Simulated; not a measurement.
# Photoemission of amorphous SiO, part 3 of 7

Wanted: XPS lines and valence band of amorphous SiO, from a random start taken through short hot and cool dynamics.

DFT, PBE, plane-wave PAW, scalar-relativistic; PAW set soft_1.

So far. Step 3 (Dynamics at 3400 K): Beyond half the shortest lattice vector, 4.5 Å, g(r) counts periodic images.

**4. Dynamics at 1870 K**

A short run with the thermostat set to 1870 K, starting from rest and too brief to equilibrate, lets it settle further; the cutoff and mesh are cut down, since only a plausible structure is wanted.

The input, input.yaml:

```yaml
crystal:
  lattice:
    - [8.9421172301, 0.0, 0.0]
    - [0.0, 8.9421172301, 0.0]
    - [0.0, 0.0, 8.9421172301]
  atoms:
    - { symbol: Si, position: [0.7039297952, 1.0678708774, 0.5788606493] }
    - { symbol: Si, position: [0.3974124052, 0.1898019578, 0.3528360488] }
    - { symbol: Si, position: [0.4868657391, 0.0906412303, -0.1198221499] }
    - { symbol: Si, position: [0.860066326, 0.7352304211, 0.1058220659] }
    - { symbol: Si, position: [0.9692662131, 0.2313773167, 0.268409158] }
    - { symbol: Si, position: [0.8510409344, -0.0277237784, 0.8613472213] }
    - { symbol: Si, position: [0.6670561601, 1.1808573545, 0.1483210945] }
    - { symbol: Si, position: [1.1381456699, 1.2073432225, -0.0851011221] }
    - { symbol: Si, position: [0.5525416777, 0.5474240335, 0.0316915342] }
    - { symbol: Si, position: [0.6149857281, 0.3310531907, 0.8232154412] }
    - { symbol: Si, position: [0.062889427, 0.4892244104, 0.7324819139] }
    - { symbol: Si, position: [0.5238627828, 0.7221131931, 0.4259064571] }
    - { symbol: Si, position: [0.3815061497, 0.8536678441, 0.8278245074] }
    - { symbol: Si, position: [1.1379146714, 0.9363841341, 0.7280668508] }
    - { symbol: Si, position: [0.903303621, 0.5734873929, 0.4097015607] }
    - { symbol: Si, position: [0.0285639653, -0.0562985591, 0.1422207245] }
    - { symbol: Si, position: [0.6352872021, 0.6778675254, 0.6888044652] }
    - { symbol: Si, position: [0.1927769107, 0.5158923374, 0.4623672704] }
    - { symbol: Si, position: [0.0048070085, 0.7910652065, -0.0989630717] }
    - { symbol: Si, position: [0.2079202905, 0.8856129135, 0.3880861889] }
    - { symbol: Si, position: [0.8134808061, 0.3640316591, 0.5231759209] }
    - { symbol: O, position: [0.8415520703, 0.0193220576, 0.0600486476] }
    - { symbol: O, position: [0.0582305933, 0.3430689263, 0.8210060149] }
    - { symbol: O, position: [0.9916276505, 0.0432486076, 0.2880551311] }
    - { symbol: O, position: [0.2552267437, 0.559951443, 0.6544829767] }
    - { symbol: O, position: [-0.0064903746, 0.5998016273, 0.8507746265] }
    - { symbol: O, position: [0.2707698081, 1.0749600955, 0.3966212246] }
    - { symbol: O, position: [0.6111482624, 0.5592462456, 0.8347390806] }
    - { symbol: O, position: [-0.0638780202, 0.3195677177, 0.1301148012] }
    - { symbol: O, position: [0.165652149, 0.8053146589, 0.2164605048] }
    - { symbol: O, position: [0.3316397694, 0.7583577679, 0.4498415009] }
    - { symbol: O, position: [0.4323058702, 0.2323356422, 0.7492982273] }
    - { symbol: O, position: [0.5495342075, 0.5766178691, 0.559300982] }
    - { symbol: O, position: [0.0958286875, 0.8862848601, 0.5498566275] }
    - { symbol: O, position: [0.4462570693, 1.1847510575, 0.1759818574] }
    - { symbol: O, position: [0.5208855774, 0.2101996401, 0.4770401198] }
    - { symbol: O, position: [0.8571920011, 1.1831627848, 0.580507489] }
    - { symbol: O, position: [0.0442611961, 0.3128474711, 0.4106291347] }
    - { symbol: O, position: [0.7117649854, 0.67265899, 0.0052286771] }
    - { symbol: O, position: [0.4989212158, 0.8140484349, 0.7215599395] }
    - { symbol: O, position: [0.8115577604, 0.6840170172, 0.5986699425] }
    - { symbol: O, position: [1.0137992481, 1.0724136771, 0.7796402723] }
kpoints:
  mp_grid: { grid: [1, 1, 1] }
scf:
  occupations: { method: fermi_dirac, width: 0.1 }
  n_extra_bands: 27
hamiltonian:
  xc: pbe
  pseudopotentials: { kind: paw, paw: { folder: soft_1 } }
output:
  forces: true
basis:
  ecutwfc: 320
md:
  timestep: 1.5
  n_steps: 396
  ensemble: nvt_langevin
  temperature: 1870
  seed: 2
```

Command:

```bash
$ dft run input.yaml --threads 8 --pin off --max-ram 23552MiB --backend cpu --events-out ev --progress --plain --runs-dir out
```

Numbers of over 12 decimals in the logs are rounded to 6 here.

Output:

```text
[...]
Crystal: 42 atoms, lattice volume = 715.025 Å³
Basis set: ecut = 320 eV, 9315 PW (Γ), exchange–correlation on 108×108×108 points (8 copies of the dense FFT grid, shifted against one another)
Bands: 132, of which v1, the nominal top of the filled ones, is band 105 counted from 1 (104 counted from 0)
Symmetry: 1 space group operations
k-points: 1
[...]
SCF iter   1: F=—  HF=-25265.579172 eV  |F-HF|=—  |Δ(HF+E_count)|=         —  Δρ=6.48e-2  dr2=5.64e1  ethr=3.10e-3  ⟨swp⟩=9.0  Hψ=727  notcnv=0  defer=2
[...]
SCF iter  14: F=-25252.941669 eV  HF=-25252.941669 eV  |F-HF|=7.74e-9  |Δ(HF+E_count)|=   6.20e-9  Δρ=1.17e-6  dr2=1.28e-8  ethr=2.00e-11  ⟨swp⟩=4.0  Hψ=433  notcnv=0
SCF 1 converged in 14 iterations: F = -25252.941669 eV  dr2 = 1.28e-8
[...]
md step     0: t =     0.00 fs  T =     0.0 K  F+E_penalty+E_count = -25252.94166912 eV  E_kin = 0.000000 eV  (14 SCF iters)
[...]
SCF iter   8: F=-25253.194725 eV  HF=-25253.194725 eV  |F-HF|=1.09e-8  |Δ(HF+E_count)|=   1.65e-8  Δρ=1.29e-6  dr2=1.89e-8  ethr=2.00e-11  ⟨swp⟩=5.0  Hψ=435  notcnv=0
SCF 2 converged in 8 iterations: F = -25253.194725 eV  dr2 = 1.89e-8
md step     1: t =     1.50 fs  T =   102.9 K  F+E_penalty+E_count = -25253.19472490 eV  E_kin = 0.558733 eV  (8 SCF iters)
[...]
SCF iter   9: F=-25253.885671 eV  HF=-25253.885671 eV  |F-HF|=1.35e-8  |Δ(HF+E_count)|=   1.61e-8  Δρ=1.69e-6  dr2=2.70e-8  ethr=2.00e-11  ⟨swp⟩=5.0  Hψ=435  notcnv=0
SCF 3 converged in 9 iterations: F = -25253.885671 eV  dr2 = 2.70e-8
md step     2: t =     3.00 fs  T =   277.6 K  F+E_penalty+E_count = -25253.88567132 eV  E_kin = 1.507319 eV  (9 SCF iters)
[... from here on, the SCF cycles and remarks between the steps are left out ...]
md step     3: t =     4.50 fs  T =   524.3 K  F+E_penalty+E_count = -25254.87790261 eV  E_kin = 2.846359 eV  (10 SCF iters)
md step     4: t =     6.00 fs  T =   758.8 K  F+E_penalty+E_count = -25255.98731860 eV  E_kin = 4.119324 eV  (10 SCF iters)
md step     5: t =     7.50 fs  T =   921.5 K  F+E_penalty+E_count = -25257.01798820 eV  E_kin = 5.002606 eV  (7 SCF iters)
md step     6: t =     9.00 fs  T =  1116.8 K  F+E_penalty+E_count = -25257.89778836 eV  E_kin = 6.063149 eV  (8 SCF iters)
md step     7: t =    10.50 fs  T =  1185.1 K  F+E_penalty+E_count = -25258.55128295 eV  E_kin = 6.433979 eV  (8 SCF iters)
md step     8: t =    12.00 fs  T =  1283.1 K  F+E_penalty+E_count = -25258.95100776 eV  E_kin = 6.965979 eV  (8 SCF iters)
md step     9: t =    13.50 fs  T =  1318.6 K  F+E_penalty+E_count = -25259.12810407 eV  E_kin = 7.158716 eV  (8 SCF iters)
md step    10: t =    15.00 fs  T =  1314.1 K  F+E_penalty+E_count = -25259.14861255 eV  E_kin = 7.133995 eV  (10 SCF iters)
md step    11: t =    16.50 fs  T =  1330.9 K  F+E_penalty+E_count = -25259.07347960 eV  E_kin = 7.225207 eV  (7 SCF iters)
md step    12: t =    18.00 fs  T =  1360.3 K  F+E_penalty+E_count = -25258.95009838 eV  E_kin = 7.385110 eV  (7 SCF iters)
md step    13: t =    19.50 fs  T =  1386.7 K  F+E_penalty+E_count = -25258.87530212 eV  E_kin = 7.528116 eV  (8 SCF iters)
md step    14: t =    21.00 fs  T =  1365.6 K  F+E_penalty+E_count = -25258.93145447 eV  E_kin = 7.413945 eV  (8 SCF iters)
md step    15: t =    22.50 fs  T =  1428.7 K  F+E_penalty+E_count = -25259.07841913 eV  E_kin = 7.756051 eV  (7 SCF iters)
md step    16: t =    24.00 fs  T =  1548.4 K  F+E_penalty+E_count = -25259.21078555 eV  E_kin = 8.405948 eV  (7 SCF iters)
md step    17: t =    25.50 fs  T =  1595.1 K  F+E_penalty+E_count = -25259.26187859 eV  E_kin = 8.659534 eV  (7 SCF iters)
md step    18: t =    27.00 fs  T =  1569.1 K  F+E_penalty+E_count = -25259.25455314 eV  E_kin = 8.518578 eV  (7 SCF iters)
md step    19: t =    28.50 fs  T =  1566.2 K  F+E_penalty+E_count = -25259.23783776 eV  E_kin = 8.502866 eV  (7 SCF iters)
md step    20: t =    30.00 fs  T =  1607.7 K  F+E_penalty+E_count = -25259.28521748 eV  E_kin = 8.728331 eV  (10 SCF iters)
md step    21: t =    31.50 fs  T =  1570.3 K  F+E_penalty+E_count = -25259.44916827 eV  E_kin = 8.525089 eV  (7 SCF iters)
md step    22: t =    33.00 fs  T =  1599.9 K  F+E_penalty+E_count = -25259.71707094 eV  E_kin = 8.685571 eV  (7 SCF iters)
md step    23: t =    34.50 fs  T =  1617.0 K  F+E_penalty+E_count = -25260.02024116 eV  E_kin = 8.778409 eV  (7 SCF iters)
md step    24: t =    36.00 fs  T =  1745.9 K  F+E_penalty+E_count = -25260.27923423 eV  E_kin = 9.478546 eV  (7 SCF iters)
md step    25: t =    37.50 fs  T =  1802.0 K  F+E_penalty+E_count = -25260.41160825 eV  E_kin = 9.782752 eV  (7 SCF iters)
md step    26: t =    39.00 fs  T =  1778.3 K  F+E_penalty+E_count = -25260.40831569 eV  E_kin = 9.654033 eV  (7 SCF iters)
md step    27: t =    40.50 fs  T =  1717.6 K  F+E_penalty+E_count = -25260.33137832 eV  E_kin = 9.324849 eV  (8 SCF iters)
md step    28: t =    42.00 fs  T =  1649.4 K  F+E_penalty+E_count = -25260.18333213 eV  E_kin = 8.954521 eV  (8 SCF iters)
md step    29: t =    43.50 fs  T =  1652.1 K  F+E_penalty+E_count = -25260.00988554 eV  E_kin = 8.969361 eV  (7 SCF iters)
md step    30: t =    45.00 fs  T =  1577.0 K  F+E_penalty+E_count = -25259.88041540 eV  E_kin = 8.561380 eV  (10 SCF iters)
md step    31: t =    46.50 fs  T =  1616.1 K  F+E_penalty+E_count = -25259.81901573 eV  E_kin = 8.773822 eV  (8 SCF iters)
md step    32: t =    48.00 fs  T =  1789.3 K  F+E_penalty+E_count = -25259.83023207 eV  E_kin = 9.713811 eV  (7 SCF iters)
md step    33: t =    49.50 fs  T =  1885.3 K  F+E_penalty+E_count = -25259.87985368 eV  E_kin = 10.234897 eV  (7 SCF iters)
md step    34: t =    51.00 fs  T =  1866.2 K  F+E_penalty+E_count = -25259.91293632 eV  E_kin = 10.131360 eV  (8 SCF iters)
md step    35: t =    52.50 fs  T =  1876.0 K  F+E_penalty+E_count = -25259.91856609 eV  E_kin = 10.184486 eV  (7 SCF iters)
md step    36: t =    54.00 fs  T =  1907.6 K  F+E_penalty+E_count = -25259.85458563 eV  E_kin = 10.356243 eV  (7 SCF iters)
md step    37: t =    55.50 fs  T =  1917.8 K  F+E_penalty+E_count = -25259.66869360 eV  E_kin = 10.411444 eV  (8 SCF iters)
md step    38: t =    57.00 fs  T =  1897.3 K  F+E_penalty+E_count = -25259.37498992 eV  E_kin = 10.300509 eV  (8 SCF iters)
md step    39: t =    58.50 fs  T =  1827.0 K  F+E_penalty+E_count = -25259.03945755 eV  E_kin = 9.918483 eV  (8 SCF iters)
[...]
md step    58: t =    87.00 fs  T =  2228.0 K  F+E_penalty+E_count = -25261.15446531 eV  E_kin = 12.095387 eV  (7 SCF iters)
md step    59: t =    88.50 fs  T =  2189.0 K  F+E_penalty+E_count = -25261.14751655 eV  E_kin = 11.883973 eV  (7 SCF iters)
md step    60: t =    90.00 fs  T =  2118.7 K  F+E_penalty+E_count = -25261.17686128 eV  E_kin = 11.502445 eV  (9 SCF iters)
md step    61: t =    91.50 fs  T =  2243.7 K  F+E_penalty+E_count = -25261.25241485 eV  E_kin = 12.180617 eV  (7 SCF iters)
md step    62: t =    93.00 fs  T =  2190.4 K  F+E_penalty+E_count = -25261.35594016 eV  E_kin = 11.891335 eV  (7 SCF iters)
md step    63: t =    94.50 fs  T =  2202.6 K  F+E_penalty+E_count = -25261.49278415 eV  E_kin = 11.957475 eV  (7 SCF iters)
md step    64: t =    96.00 fs  T =  2131.9 K  F+E_penalty+E_count = -25261.66863063 eV  E_kin = 11.573925 eV  (8 SCF iters)
md step    65: t =    97.50 fs  T =  2116.9 K  F+E_penalty+E_count = -25261.91128522 eV  E_kin = 11.492337 eV  (8 SCF iters)
md step    66: t =    99.00 fs  T =  2168.3 K  F+E_penalty+E_count = -25262.20114011 eV  E_kin = 11.771270 eV  (7 SCF iters)
md step    67: t =   100.50 fs  T =  2194.9 K  F+E_penalty+E_count = -25262.51012700 eV  E_kin = 11.916151 eV  (7 SCF iters)
md step    68: t =   102.00 fs  T =  2234.2 K  F+E_penalty+E_count = -25262.83860280 eV  E_kin = 12.129204 eV  (8 SCF iters)
SCF iter   1: F=—  HF=-25263.130400 eV  |F-HF|=—  |Δ(HF+E_count)|=         —  Δρ=7.34e-4  dr2=2.51e-3  ethr=9.65e-6  ⟨swp⟩=5.0  Hψ=394  notcnv=0  defer=8
[...]
SCF iter   7: F=-25263.130861 eV  HF=-25263.130861 eV  |F-HF|=1.76e-8  |Δ(HF+E_count)|=   3.28e-8  Δρ=1.83e-6  dr2=3.12e-8  ethr=2.00e-11  ⟨swp⟩=3.0  Hψ=566  notcnv=0
SCF 70 converged in 7 iterations: F = -25263.130861 eV  dr2 = 3.12e-8
md step    69: t =   103.50 fs  T =  2311.3 K  F+E_penalty+E_count = -25263.13086096 eV  E_kin = 12.547818 eV  (7 SCF iters)
[...]
SCF iter   2: F=—  HF=-25263.312785 eV  |F-HF|=—  |Δ(HF+E_count)|=   2.15e-2  Δρ=2.77e-3  dr2=6.05e-2  ethr=7.00e
```

Elapsed: 6.3 min, on 8 threads of Arm Neoverse V2, shared host; peak memory 0.45 GiB; 43 min of CPU time.

Rows from the run:

```tsv
time (fs)	T (K)	potential (meV/atom)
0.0	0	0.0
39.0	1778	-177.8
79.5	2160	-186.2
118.5	2400	-270.7
159.0	2093	-311.0
198.0	2438	-341.0
237.0	1890	-322.2
277.5	2070	-330.9
316.5	1669	-292.6
357.0	2005	-320.1
396.0	1614	-307.8
435.0	1986	-354.0
475.5	1973	-394.7
514.5	1934	-425.7
555.0	1832	-397.8
594.0	1724	-409.1
```

Mean square displacement at the end: Si 1.6 Å², O 2.5 Å².

The pair distribution g(r) has structure finer than the step of the table below, so its rows give means over 0.25 Å, whole bins alone (the curve runs from 0.0375 to 5.96 Å). Peaks (Å: height): Si–Si 2.212: 1.76, 2.662: 2.18, 3.112: 2.66, 3.412: 1.40, 4.237: 1.44, 4.387: 1.41, 4.912: 1.64; Si–O 1.688: 7.40, 3.562: 1.69, 5.812: 1.48; O–O 2.513: 3.54, 2.888: 2.48, 3.712: 1.22, 4.012: 1.28, 4.312: 1.39, 4.838: 1.97, 5.213: 1.35.

From the last frames. Table of pair distribution g(r) by r; means over each step:

```tsv
r (Å)	Si–Si	Si–O	O–O
1.25	0	0	0
1.50	0	2.43	0
1.75	0	4.79	0
2.00	0.0353	0.633	0
2.25	1.37	0.0927	0.288
2.50	0.792	0.0375	2.58
2.75	1.36	0.143	2.11
3.00	1.06	0.767	1.19
3.25	1.34	1.20	0.140
3.50	0.976	1.44	0.624
3.75	0.560	1.14	0.747
4.00	0.568	1.22	1.07
4.25	1.17	1.21	1.06
4.50	0.954	0.900	1.13
4.75	1.24	0.794	1.28
5.00	1.45	1.06	0.997
5.25	0.861	0.898	1.12
5.50	1.06	1.04	0.852
5.75	0.991	1.18	0.750
```

Beyond half the shortest lattice vector, 4.5 Å, g(r) counts periodic images.

This step gave:

```yaml
free_energy: -25270.1247 eV
energy_at_zero_smearing: -25270.1154 eV
smearing_term_ts: 0.01862 eV
fermi_energy: 4.594 eV
gap_on_the_k_mesh: 0.9790 eV
```

(Part 3 of 7 ends here.)

[Logs are printed without paths, hosts, clocks, repeated set-up lines and the standing remarks that a program may print on its own settings, such as how far it seeks lower states.]

[Hosts, paths, dates, database ids (printed as entryN), source tags and the programs' standing remarks are cut or masked in the printed files.]

[Maps of the electrostatic potential energy from the program leave out the sawtooth potential of an applied field or a dipole correction, so their vacuum need not be flat; work functions include it.]
